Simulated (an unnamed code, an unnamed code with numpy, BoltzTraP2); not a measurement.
# LiCuBr2 (invented, CuAu-ordered zincblende type): |S| of electrons against n = N_ionised, fitted and tested on a withheld row

System: LiCuBr2 (invented, CuAu-ordered zincblende type), 1 Li, 1 Cu and 2 Br in the cell, space group P-4m2. Cell as run: a = 4.035, b = 4.035, c = 5.645 Å, angles 90.0, 90.0, 90.0°, 4 atoms. From the study “What limits the mobility in LiCuBr2 (invented, CuAu-ordered zincblende type)”.

Method: DFT PBEsol, scalar-relativistic, plane waves, PAW (unnamed code). Settings shared by all rows: cutoff 420 eV. The relaxation-time mobilities include in-scattering, computed again from the inputs after a first pass without it. The continuum model cannot tell whether a carrier traps itself on a few atoms, as holes do in many halides and oxides. Two models stand side by side: the polaron model dresses the carrier and counts polar modes alone, while the relaxation-time model keeps the bare mass and adds acoustic and impurity scattering, so their mobilities need not agree. Hellwarth's formula also reads low where kT is well under the phonon energy, by about 3kT/2ħω. These are closed-form models on parabolic, isotropic bands, good for trends.

Parabolic valleys; elastic rates added, polar scattering with in-scattering (Rode's ladder).

The table, with one value held back:

```
n = N_ionised (cm⁻³)  |S| of electrons (μV/K)
            1.000e15                      884
            1.000e16                      689
            1.000e17                        ?
            1.000e18                      329
            1.000e19                      159
            1.000e20                       49
```

What |S| of electrons should the row at n = N_ionised = 1.000e17 cm⁻³ hold? Fit a suitable law to the other rows.

**Law.** For a non-degenerate semiconductor the Seebeck coefficient moves by (k/e) ln 10 = 198 μV/K for each decade of carriers, a straight line in log10 n. Only rows with |S| over 200 μV/K (a picked bound, near the onset of degeneracy) and past any maximum of |S| are used. In symbols, S = c0 + c1 log10 n, with |S| of electrons in μV/K.

**Fit.** Least squares on 3 rows: the means are 16.3333 for log10 n and 634 for the value; the sums about the means are Sxx = 4.66667 and Sxy = -860. So c1 = Sxy/Sxx = -184.29 and c0 = 634 − c1 × 16.3333 = 3644.

```
n = N_ionised (cm⁻³)  log10 n  computed    fit  computed − fit
            1.000e15       15       884  879.7             4.3
            1.000e16       16       689  695.4            -6.4
            1.000e18       18       329  326.8             2.2
```

The slope is -184 μV/K a decade, 93 % of the non-degenerate 198.

**Prediction.** At n = N_ionised = 1.000e17 cm⁻³, log10 n = 17, so the law predicts 511.1 μV/K. The computed value is 504 μV/K, 7.1 below the prediction (1.4 % of it). The row lies between fitted rows, so this is an interpolation.

Wall times in the study that this comes from, which may hold more runs than are used here (PBEsol, LiCuBr2, 4 atoms), all on 2 threads of Arm Neoverse N1, shared host:

| program | run | k-mesh | cutoff | dense mesh | runs | wall time |
| --- | --- | --- | --- | --- | --- | --- |
| unnamed code | SCF | 4×4×4 | 420 eV | – | 1 | 3.9 s |
| unnamed code | cell relaxation | 8×8×6 | 420 eV | – | 3 | 26 to 73 s each |
| unnamed code | SCF, dense-mesh levels and bands, from a saved state | 8×8×6 | 420 eV | 14×14×10 | 1 | 53 s |
| unnamed code | SCF and states at listed k-points, from a saved state | 8×8×6 | 420 eV | – | 1 | 29 s |
| BoltzTraP2 | BoltzTraP2 interpolation and integration | – | – | 14×14×10 | 1 | 7 s |
| unnamed code | relaxation of atoms and states at listed k-points | 6×6×4 | 420 eV | – | 6 | 20 to 49 s each |
| unnamed code | relaxation of atoms | 6×6×4 | 420 eV | – | 1 | 39 s |
| unnamed code | DFPT phonons | 8×8×6 | 420 eV | – | 1 | 6.8 min |

[Launcher and loader lines and one remark on files are left out of these logs.]

[Logs are printed without paths, hosts, clocks, repeated set-up lines and the standing remarks that a program may print on its own settings, such as how far it seeks lower states.]

[Hosts, paths, dates, database ids (printed as entryN), source tags and the programs' standing remarks are cut or masked in the printed files.]
